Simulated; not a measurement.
# EuAl4RhSi2: valence-band photoemission, part 4 of 5

Wanted: projected DOS of EuAl4RhSi2, weighted into photoemission and X-ray emission spectra, at several levels of theory.

DFT, PBEsol, plane-wave PAW, default files, scalar-relativistic (the session's first sound run).

So far, magnetization (μB): step 2 (self-consistent run, DOS and bands, PBEsol) 6.87; step 5 (with a Hubbard U, PBEsol+U) 7.02.

### 6. With RPBE

This step: DFT, RPBE, plane-wave PAW, default files, scalar-relativistic.

The run is repeated with RPBE on the same cell, to see how much the levels hang on the functional.

Input file input.yaml:

```yaml
crystal:
  lattice:
    - [4.176, 0.0, 0.0]
    - [0.0, 4.176, 0.0]
    - [0.0, 0.0, 8.289]
  atoms:
    - { symbol: Eu, position: [0.0, 0.0, 0.5], spin: 7.0 }
    - { symbol: Rh, position: [0.0, 0.0, 0.0], spin: 0.6 }
    - { symbol: Si, position: [0.5, 0.5, 0.6426] }
    - { symbol: Si, position: [0.5, 0.5, 0.3574] }
    - { symbol: Al, position: [0.5, 0.0, 0.832] }
    - { symbol: Al, position: [0.0, 0.5, 0.832] }
    - { symbol: Al, position: [0.5, 0.0, 0.168] }
    - { symbol: Al, position: [0.0, 0.5, 0.168] }
magnetization:
  spin_polarized: true
kpoints:
  mp_grid: { grid: [8, 8, 4] }
  band_path:
    path:
      - [[0.0, 0.0, 0.0], [0.0, 0.5, 0.0], [0.5, 0.5, 0.0], [0.0, 0.0, 0.0], [0.0, 0.0, 0.5], [0.0, 0.5, 0.5], [0.5, 0.5, 0.5], [0.0, 0.0, 0.5]]
      - [[0.0, 0.5, 0.0], [0.0, 0.5, 0.5]]
      - [[0.5, 0.5, 0.0], [0.5, 0.5, 0.5]]
    npoints: 10
scf:
  occupations: { method: fermi_dirac, width: 0.05 }
  n_extra_bands: 20
hamiltonian:
  xc: rpbe
  pseudopotentials: { kind: paw }
output:
  forces: true
  stress: true
  dos:
    projected: true
    de: 0.05
    e_range: [-30, 12]
    nscf_kmesh: { grid: [14, 14, 8] }
  fatbands: true
```

On the command line:

```bash
$ dft run input.yaml --threads 2 --pin off --max-ram 4096MiB --backend cpu --events-out ev --progress --plain --runs-dir out
```

Numbers of over 12 decimals in the logs are rounded to 6 here.

What it wrote:

```text
[...]
Crystal: 8 atoms, lattice volume = 144.552 Å³
Basis set: ecut = 420 eV, 2779 PW (Γ), exchange–correlation on 60×60×120 points (8 copies of the dense FFT grid, shifted against one another)
Bands: 47, of which v1, the nominal top of the filled ones, is band 27 counted from 1 (26 counted from 0)
Symmetry: 16 space group operations
[...]
k-points: 45 of 256
[...]
Starting moments: Σ|m| = 7.6 μB on 2 of 8 sites
[...]
SCF iter   1: F=—  HF=-18634.743037 eV  |F-HF|=—  |Δ(HF+E_count)|=         —  Δρ=5.85e-2 (↑5.85e-2 ↓3.46e-2)  dr2=2.83e1  dr2_m=6.34e-1  M=7.113 μB ∫|m|=7.232 μB  β_m=0.30  ethr=3.10e-3  ⟨swp⟩=6.7  Hψ=19452  notcnv=0  defer=142
[...]
SCF iter  13: F=-18631.805975 eV  HF=-18631.805975 eV  |F-HF|=5.10e-8  |Δ(HF+E_count)|=   7.39e-9  Δρ=4.51e-6 (↑4.51e-6 ↓1.54e-6)  dr2=5.58e-8  dr2_m=5.67e-9  M=6.885 μB ∫|m|=7.060 μB  ethr=7.06e-11  ⟨swp⟩=11.9  Hψ=24843  notcnv=0
SCF 1 converged in 13 iterations: F = -18631.805975 eV  dr2 = 5.58e-8
[...]
SCF converged after 13 iterations
Magnetization: 6.8850 μB (30.4425 up, 23.5575 down)
Absolute magnetization: 7.0608 μB (∫|ρ↑−ρ↓|, with the PAW one-centre terms)
[...]
Per-site moments (μB) at R_I (Å): [(6.709929, 1.312025), (0.0014753, 1.035280), (-0.011664, 0.975159), (-0.011664, 0.975159), (-0.00245827, 1.035280), (-0.00245827, 1.035280), (-0.00245827, 1.035280), (-0.00245827, 1.035280)]
Free energy (F): -18631.805975 eV
[...]
Internal energy: -18631.783790 eV  (E = F + TS)
E sigma→0 (E₀):  -18631.794882 eV
Entropy (-TS):   -0.022185 eV (-2.773 meV/atom)
Fermi energy:    10.570141 eV
[...]
--- Forces (eV/Å), atoms counted from 1 ---
  atom   1  Eu    -0.00000000     0.00000000     0.00000000
  atom   2  Rh    -0.00000000     0.00000000     0.00000000
  atom   3  Si     0.00000000     0.00000000    -0.08382449
  atom   4  Si     0.00000000     0.00000000     0.08382449
  atom   5  Al     0.00000000     0.00000000    -0.10077999
  atom   6  Al     0.00000000     0.00000000    -0.10077999
  atom   7  Al     0.00000000     0.00000000     0.10077999
  atom   8  Al     0.00000000     0.00000000     0.10077999
  max |Σ_I F_I| component: 4.34e-30 eV/Å
--- Stress (GPa, compression-positive) ---
        2.518891       0.000000       0.000000
        0.000000       2.518891       0.000000
        0.000000       0.000000       1.830807
  P = ⅓ Tr σ = 2.2895 GPa (22.895 kbar)
--- Band table (eV; the first three rows and the last of 90) ---
  k-point 0 ↑: bands = [... 23 lower, 9.7245, 9.9000, 9.9000, 10.0749, 10.1724, 10.1724, 10.2181, 11.0005, ... 16 higher]
  k-point 1 ↑: bands = [... 23 lower, 9.7772, 10.0244, 10.0244, 10.0754, 10.2242, 10.2242, 10.2425, 10.9417, ... 16 higher]
  k-point 2 ↑: bands = [... 23 lower, 10.0615, 10.0615, 10.0759, 10.1093, 10.2783, 10.2783, 10.3111, 11.2739, ... 16 higher]
  k-point 44 ↓: bands = [... 23 lower, 8.2779, 11.1438, 12.0958, 12.0958, 13.9323, 14.3723, 14.6960, 14.6960, ... 16 higher]
```

It took 3.1 min on 2 threads of Arm Neoverse N1, shared host; peak memory 1.2 GiB.

This step gave:

| Quantity | Value |
| --- | --- |
| free energy | -18631.8060 eV |
| energy at zero smearing | -18631.7949 eV |
| smearing term TS | 0.02218 eV |
| Fermi energy | 10.57 eV |
| magnetization | 6.885 μB |
| absolute magnetization | 7.061 μB |
| site moments | 6.710, 0.001475, -0.01166, -0.01166, -0.002458, -0.002458, -0.002458, -0.002458 μB |
| pressure | 2.290 GPa |
| share of occupied states in no projected shell | 0.0072 of the occupied states in the window |
| DOS at the Fermi level | 2.266 states/eV/cell |

The electronic bands at the labelled points (eV, zero at the Fermi level; # counts the bands kept):

| point | up #21 | up #22 | up #23 | up #24 | down #14 | down #15 | down #16 | down #17 |
| --- | --- | --- | --- | --- | --- | --- | --- | --- |
| Γ | -0.42 | -0.37 | 0.41 | 0.47 | -1.26 | -1.26 | -0.03 | 0.41 |
| halfway | -0.40 | -0.19 | 0.14 | 0.18 | -1.14 | -0.93 | 0.04 | 0.13 |
| X | -0.15 | -0.03 | 0.55 | 0.68 | -1.02 | 0.20 | 0.31 | 0.44 |
| halfway | -0.47 | -0.46 | -0.38 | 0.74 | -2.37 | -1.25 | -1.25 | 0.66 |
| M | -0.52 | -0.46 | -0.45 | 0.96 | -2.53 | -2.47 | -2.32 | 0.72 |
| halfway | -0.47 | -0.45 | -0.33 | 1.31 | -1.23 | -0.99 | -0.69 | 1.46 |
| Γ | -0.42 | -0.37 | 0.41 | 0.47 | -1.26 | -1.26 | -0.03 | 0.41 |
| halfway | -0.37 | -0.35 | 0.35 | 0.62 | -1.38 | -0.98 | 0.17 | 0.62 |
| Z | -0.31 | -0.28 | 0.68 | 0.79 | -1.47 | -0.18 | 0.36 | 0.87 |
| halfway | -0.42 | -0.35 | 0.31 | 0.86 | -0.92 | -0.83 | 0.07 | 0.94 |
| R | -0.38 | -0.05 | 0.00 | 0.14 | -1.89 | -0.63 | 0.09 | 0.34 |
| halfway | -0.50 | -0.46 | -0.41 | 1.00 | -2.11 | -2.02 | -0.70 | 1.04 |
| A | -0.52 | -0.46 | -0.45 | 0.69 | -2.50 | -2.50 | -2.31 | 0.55 |
| halfway | -0.42 | -0.39 | -0.32 | 1.17 | -1.44 | -1.05 | -0.68 | 1.36 |
| Z | -0.31 | -0.28 | 0.68 | 0.79 | -1.47 | -0.18 | 0.36 | 0.87 |
| jump to X | -0.15 | -0.03 | 0.55 | 0.68 | -1.02 | 0.20 | 0.31 | 0.44 |
| halfway | -0.24 | -0.08 | 0.12 | 0.18 | -0.81 | -0.80 | 0.24 | 0.33 |
| R | -0.38 | -0.05 | 0.00 | 0.14 | -1.89 | -0.63 | 0.09 | 0.34 |
| jump to M | -0.52 | -0.46 | -0.45 | 0.96 | -2.53 | -2.47 | -2.32 | 0.72 |
| halfway | -0.52 | -0.46 | -0.45 | 0.78 | -2.59 | -2.59 | -2.31 | 0.61 |
| A | -0.52 | -0.46 | -0.45 | 0.69 | -2.50 | -2.50 | -2.31 | 0.55 |

Of the projections kept (Eu s, Eu d, Eu f, Rh s, Rh d, Si s, Si p, Al s, Al p, not projected), the largest for each band there; the rest of the weight can lie on other orbitals:

| point | up #21 | up #22 | up #23 | up #24 | down #14 | down #15 | down #16 | down #17 |
| --- | --- | --- | --- | --- | --- | --- | --- | --- |
| Γ | Eu f 0.96 | Eu f 0.93 | Si s 0.19 | Al s 0.52 | Si p 0.44 | Eu d 0.59 | Al s 0.62 | Si p 0.45 |
| X | Eu f 0.66 | Eu d 0.34 | Al p 0.88 | Al p 0.44 | Si p 0.58 | Al p 0.32 | Al p 0.50 | Al p 0.93 |
| M | Eu f 1.00 | Eu f 1.00 | Eu f 0.99 | Si s 0.45 | Rh d 0.60 | Al p 0.96 | Rh d 0.84 | Si s 0.43 |
| Γ | Eu f 0.96 | Eu f 0.93 | Si s 0.19 | Al s 0.52 | Si p 0.44 | Eu d 0.59 | Al s 0.62 | Si p 0.45 |
| Z | Eu f 0.88 | Si p 0.33 | Al p 0.40 | Al s 0.54 | Eu d 0.55 | Si p 0.37 | Al s 0.56 | Al p 0.43 |
| R | Eu f 0.91 | Al p 0.69 | Eu f 0.49 | Eu d 0.36 | Si p 0.34 | Si p 0.57 | Al p 0.76 | Eu d 0.31 |

The two runs compared:

| quantity | this run | base run | difference |
| --- | --- | --- | --- |
| DOS at the Fermi level (states/eV/cell) | 2.2657 | 2.3293 | -0.0636 |

Of the bands kept, 4 cross the Fermi level on this path, both spins counted.

### 7. With LDA

This step: DFT, LDA, plane-wave PAW, default files, scalar-relativistic.

The run is repeated with LDA on the same cell, to see how much the levels hang on the functional.

Changes to input.yaml since step 6:

```diff
@@ -28,3 +28,3 @@
 hamiltonian:
-  xc: rpbe
+  xc: lda
   pseudopotentials: { kind: paw }
```

What it wrote:

```text
[...]
Crystal: 8 atoms, lattice volume = 144.552 Å³
Basis set: ecut = 420 eV, 2779 PW (Γ)
Bands: 47, of which v1, the nominal top of the filled ones, is band 27 counted from 1 (26 counted from 0)
Symmetry: 16 space group operations
[...]
k-points: 45 of 256
[...]
Starting moments: Σ|m| = 7.6 μB on 2 of 8 sites
[...]
SCF iter   1: F=—  HF=-18121.697428 eV  |F-HF|=—  |Δ(HF+E_count)|=         —  Δρ=6.07e-2 (↑6.07e-2 ↓3.54e-2)  dr2=2.92e1  dr2_m=6.55e-1  M=7.071 μB ∫|m|=7.167 μB  β_m=0.30  ethr=3.10e-3  ⟨swp⟩=6.8  Hψ=19484  notcnv=0  defer=127
[...]
SCF iter  13: F=-18118.096404 eV  HF=-18118.096404 eV  |F-HF|=5.34e-8  |Δ(HF+E_count)|=   2.10e-8  Δρ=5.54e-6 (↑5.54e-6 ↓6.88e-7)  dr2=5.49e-8  dr2_m=9.82e-9  M=6.864 μB ∫|m|=6.994 μB  ethr=8.63e-11  ⟨swp⟩=11.9  Hψ=24679  notcnv=0
SCF 1 converged in 13 iterations: F = -18118.096404 eV  dr2 = 5.49e-8
[...]
SCF converged after 13 iterations
Magnetization: 6.8638 μB (30.4319 up, 23.5681 down)
Absolute magnetization: 6.9952 μB (∫|ρ↑−ρ↓|, with the PAW one-centre terms)
[...]
Per-site moments (μB) at R_I (Å): [(6.697521, 1.312025), (-0.000442368, 1.035280), (-0.00808368, 0.975159), (-0.00808368, 0.975159), (-0.00226874, 1.035280), (-0.00226874, 1.035280), (-0.00226874, 1.035280), (-0.00226874, 1.035280)]
Free energy (F): -18118.096404 eV
[...]
Internal energy: -18118.073223 eV  (E = F + TS)
E sigma→0 (E₀):  -18118.084813 eV
Entropy (-TS):   -0.023181 eV (-2.898 meV/atom)
Fermi energy:    10.219829 eV
[...]
--- Forces (eV/Å), atoms counted from 1 ---
  atom   1  Eu     0.00000000     0.00000000     0.00000000
  atom   2  Rh     0.00000000     0.00000000     0.00000000
  atom   3  Si     0.00000000     0.00000000    -0.15463056
  atom   4  Si     0.00000000     0.00000000     0.15463056
  atom   5  Al     0.00000000     0.00000000     0.06297568
  atom   6  Al     0.00000000     0.00000000     0.06297568
  atom   7  Al     0.00000000     0.00000000    -0.06297568
  atom   8  Al     0.00000000     0.00000000    -0.06297568
  max |Σ_I F_I| component: 1.39e-17 eV/Å
--- Stress (GPa, compression-positive) ---
       -4.684957       0.000000       0.000000
        0.000000      -4.684957       0.000000
        0.000000       0.000000      -5.566475
  P = ⅓ Tr σ = -4.9788 GPa (-49.788 kbar)
--- Band table (eV; the first three rows and the last of 90) ---
  k-point 0 ↑: bands = [... 23 lower, 9.3606, 9.5568, 9.5568, 9.7245, 9.8291, 9.8291, 9.8684, 10.6363, ... 16 higher]
  k-point 1 ↑: bands = [... 23 lower, 9.4227, 9.6773, 9.6773, 9.7249, 9.8844, 9.8844, 9.8910, 10.5780, ... 16 higher]
  k-point 2 ↑: bands = [... 23 lower, 9.7135, 9.7135, 9.7254, 9.7638, 9.9411, 9.9411, 9.9541, 10.9002, ... 16 higher]
  k-point 44 ↓: bands = [... 23 lower, 7.9241, 10.7830, 11.7216, 11.7216, 13.5730, 13.8584, 14.0830, 14.0830, ... 16 higher]
```

It took 3.2 min on 2 threads; peak memory 1.2 GiB.

This step gave:

```
free energy                                    : -18118.0964 eV
energy at zero smearing                        : -18118.0848 eV
smearing term TS                               : 0.02318 eV
Fermi energy                                   : 10.22 eV
magnetization                                  : 6.864 μB
absolute magnetization                         : 6.995 μB
site moments                                   : 6.698, -4.42e-4, -0.008084, -0.008084, -0.002269, -0.002269, -0.002269, -0.002269 μB
pressure                                       : -4.979 GPa
share of occupied states in no projected shell : 0.0068 of the occupied states in the window
DOS at the Fermi level                         : 2.314 states/eV/cell
```

The electronic bands at the labelled points (eV, zero at the Fermi level; # counts the bands kept):

| point | up #21 | up #22 | up #23 | up #24 | down #14 | down #15 | down #16 | down #17 |
| --- | --- | --- | --- | --- | --- | --- | --- | --- |
| Γ | -0.41 | -0.38 | 0.39 | 0.40 | -1.23 | -1.23 | -0.12 | 0.44 |
| halfway | -0.40 | -0.19 | 0.12 | 0.18 | -1.11 | -0.93 | -0.01 | 0.13 |
| X | -0.13 | -0.01 | 0.56 | 0.70 | -0.95 | 0.18 | 0.33 | 0.46 |
| halfway | -0.47 | -0.46 | -0.38 | 0.72 | -2.33 | -1.27 | -1.23 | 0.63 |
| M | -0.51 | -0.46 | -0.44 | 0.94 | -2.50 | -2.42 | -2.33 | 0.70 |
| halfway | -0.47 | -0.45 | -0.32 | 1.27 | -1.22 | -0.97 | -0.69 | 1.40 |
| Γ | -0.41 | -0.38 | 0.39 | 0.40 | -1.23 | -1.23 | -0.12 | 0.44 |
| halfway | -0.36 | -0.35 | 0.33 | 0.56 | -1.44 | -0.99 | 0.10 | 0.54 |
| Z | -0.30 | -0.29 | 0.66 | 0.75 | -1.54 | -0.21 | 0.32 | 0.82 |
| halfway | -0.41 | -0.35 | 0.28 | 0.85 | -0.91 | -0.83 | 0.01 | 0.91 |
| R | -0.38 | -0.05 | 0.02 | 0.12 | -1.87 | -0.57 | 0.08 | 0.29 |
| halfway | -0.50 | -0.46 | -0.41 | 0.96 | -2.08 | -1.99 | -0.69 | 0.96 |
| A | -0.51 | -0.46 | -0.45 | 0.69 | -2.47 | -2.47 | -2.32 | 0.54 |
| halfway | -0.42 | -0.39 | -0.33 | 1.16 | -1.43 | -1.06 | -0.68 | 1.33 |
| Z | -0.30 | -0.29 | 0.66 | 0.75 | -1.54 | -0.21 | 0.32 | 0.82 |
| jump to X | -0.13 | -0.01 | 0.56 | 0.70 | -0.95 | 0.18 | 0.33 | 0.46 |
| halfway | -0.24 | -0.07 | 0.12 | 0.19 | -0.80 | -0.75 | 0.24 | 0.29 |
| R | -0.38 | -0.05 | 0.02 | 0.12 | -1.87 | -0.57 | 0.08 | 0.29 |
| jump to M | -0.51 | -0.46 | -0.44 | 0.94 | -2.50 | -2.42 | -2.33 | 0.70 |
| halfway | -0.51 | -0.46 | -0.45 | 0.78 | -2.56 | -2.56 | -2.32 | 0.59 |
| A | -0.51 | -0.46 | -0.45 | 0.69 | -2.47 | -2.47 | -2.32 | 0.54 |

Of the projections kept (Eu s, Eu d, Eu f, Rh s, Rh d, Si s, Si p, Al s, Al p, not projected), the largest for each band there; the rest of the weight can lie on other orbitals:

| point | up #21 | up #22 | up #23 | up #24 | down #14 | down #15 | down #16 | down #17 |
| --- | --- | --- | --- | --- | --- | --- | --- | --- |
| Γ | Eu f 0.96 | Eu f 0.93 | Si s 0.19 | Al s 0.52 | Si p 0.43 | Si p 0.43 | Al s 0.64 | Si p 0.46 |
| X | Eu f 0.64 | Eu d 0.34 | Al p 0.88 | Al p 0.44 | Si p 0.58 | Al p 0.32 | Al p 0.50 | Al p 0.93 |
| M | Eu f 1.00 | Eu f 1.00 | Eu f 0.99 | Si s 0.45 | Rh d 0.59 | Al p 0.95 | Rh d 0.84 | Si s 0.42 |
| Γ | Eu f 0.96 | Eu f 0.93 | Si s 0.19 | Al s 0.52 | Si p 0.43 | Si p 0.43 | Al s 0.64 | Si p 0.46 |
| Z | Eu f 0.87 | Si p 0.34 | Al p 0.40 | Al s 0.54 | Eu d 0.55 | Si p 0.37 | Al s 0.56 | Al p 0.42 |
| R | Eu f 0.91 | Al p 0.69 | Eu f 0.47 | Eu d 0.36 | Si p 0.34 | Si p 0.57 | Al p 0.75 | Eu d 0.32 |

The two runs compared:

| quantity | this run | base run | difference |
| --- | --- | --- | --- |
| DOS at the Fermi level (states/eV/cell) | 2.314 | 2.3293 | -0.0153 |

Of the bands kept, 4 cross the Fermi level on this path, both spins counted.

(Part 4 of 5 ends here.)

[Logs are printed without paths, hosts, clocks, repeated set-up lines and the standing remarks that a program may print on its own settings, such as how far it seeks lower states.]

[Hosts, paths, dates, database ids (printed as entryN), source tags and the programs' standing remarks are cut or masked in the printed files.]

[Maps of the electrostatic potential energy from the program leave out the sawtooth potential of an applied field or a dipole correction, so their vacuum need not be flat; work functions include it.]

[Peak lists hold at most the 14 tallest peaks of each spectrum; further lines can be left out.]
